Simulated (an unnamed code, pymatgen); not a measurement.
# An unknown phase: cell and symmetry from its lines

Radiation: X-rays of λ = 0.1173 Å. One phase. It contains Bi, Co and S. Its calculated density is 6.55 g/cm³.

The pattern is calculated, not measured: kinematic powder X-ray diffraction, neutral independent atoms without anomalous dispersion, Lorentz-polarisation factor of an unpolarised beam without monochromator (pymatgen; no thermal factor). In this Laue class inequivalent planes fall at the same angle; a line is named by one strong member, which may differ between radiations. Listed are lines of intensity 0.5 or more between 0° and 5°, the first 20.

| 2θ (°) | d (Å) | I |
| --- | --- | --- |
| 1.487 | 4.5196 | 42.7 |
| 2.103 | 3.1965 | 97.4 |
| 2.104 | 3.1951 | 97.3 |
| 2.575 | 2.6105 | 21.4 |
| 2.576 | 2.6090 | 64.0 |
| 2.974 | 2.2598 | 100.0 |
| 3.325 | 2.0216 | 15.1 |
| 3.326 | 2.0209 | 15.0 |
| 3.642 | 1.8458 | 24.9 |
| 3.643 | 1.8450 | 49.7 |
| 3.644 | 1.8447 | 24.9 |
| 4.206 | 1.5983 | 38.0 |
| 4.208 | 1.5976 | 38.0 |
| 4.461 | 1.5071 | 3.7 |
| 4.462 | 1.5065 | 7.4 |
| 4.463 | 1.5062 | 7.4 |
| 4.703 | 1.4294 | 24.4 |
| 4.704 | 1.4290 | 24.4 |
| 4.932 | 1.3631 | 11.1 |
| 4.934 | 1.3626 | 22.1 |

Q: What are the crystal system, the lattice parameters and the possible space groups?

The lines index on hexagonal axes, where 1/d² = 4(h² + hk + k²)/(3a²) + l²/c². Least squares over the listed lines gives 4/(3a²) = 0.032649 and 1/c² = 0.016306 Å⁻².

```
2θ (°)  1/d² obs  hkl  1/d² calc
 1.487   0.04895  101    0.04896
 2.103   0.09790  012    0.09787
 2.104   0.09799  110    0.09795
 2.575   0.14677  003    0.14675
 2.576   0.14688  021    0.14690
 2.974   0.19577  202    0.19582
 3.325   0.24469  113    0.24470
 3.326   0.24484  211    0.24485
 3.642   0.29356  104    0.29354
 3.643   0.29372  122    0.29377
 3.644   0.29388  300    0.29384
 4.206   0.39147  024    0.39149
 4.208   0.39185  220    0.39179
 4.461   0.44036  015    0.44030
 4.462   0.44055  303    0.44060
 4.463   0.44075  131    0.44075
 4.703   0.48940  214    0.48944
 4.704   0.48961  312    0.48966
 4.932   0.53819  205    0.53824
 4.934   0.53863  223    0.53854
```

Cell: a = 6.390 Å, c = 7.831 Å; volume 277.0 Å³.

All indices obey -h+k+l=3n, so the lattice is rhombohedrally centred (R). The space group sets no further condition on zones or rows. Absences alone leave R3, R-3, R32, R3m and R-3m; intensities must choose among them.

The cell's mass is ρV/1.6605 = 1092 u, which 3 × CoBiS3 (364.11 u each) matches.

The pattern was computed from this structure, CoBiS3, R-3m (no. 166):

| site | atom | x | y | z |
| --- | --- | --- | --- | --- |
| 3a | Bi | 0 | 0 | 0 |
| 3b | Co | 1/3 | 2/3 | 1/6 |
| 9e | S | 1/6 | 1/3 | 1/3 |

A made-up structure: cell and coordinates come from a PBE relaxation of a made-up starting structure.

Wall times of the underlying runs (CoBiS3), all on 4 threads of Arm Neoverse V1, shared host:

| program | run | level | atoms | k-mesh | cutoff | wall time |
| --- | --- | --- | --- | --- | --- | --- |
| pymatgen | X-ray powder pattern | – | – | – | – | 1.4 s |
| unnamed code | cell relaxation | PBE, spin-polarised | 5 | 6×6×6 | 420 eV | 26 s |

[Logs are printed without paths, hosts, clocks, repeated set-up lines and the standing remarks that a program may print on its own settings, such as how far it seeks lower states.]

[A formula made up here can match a known compound.]
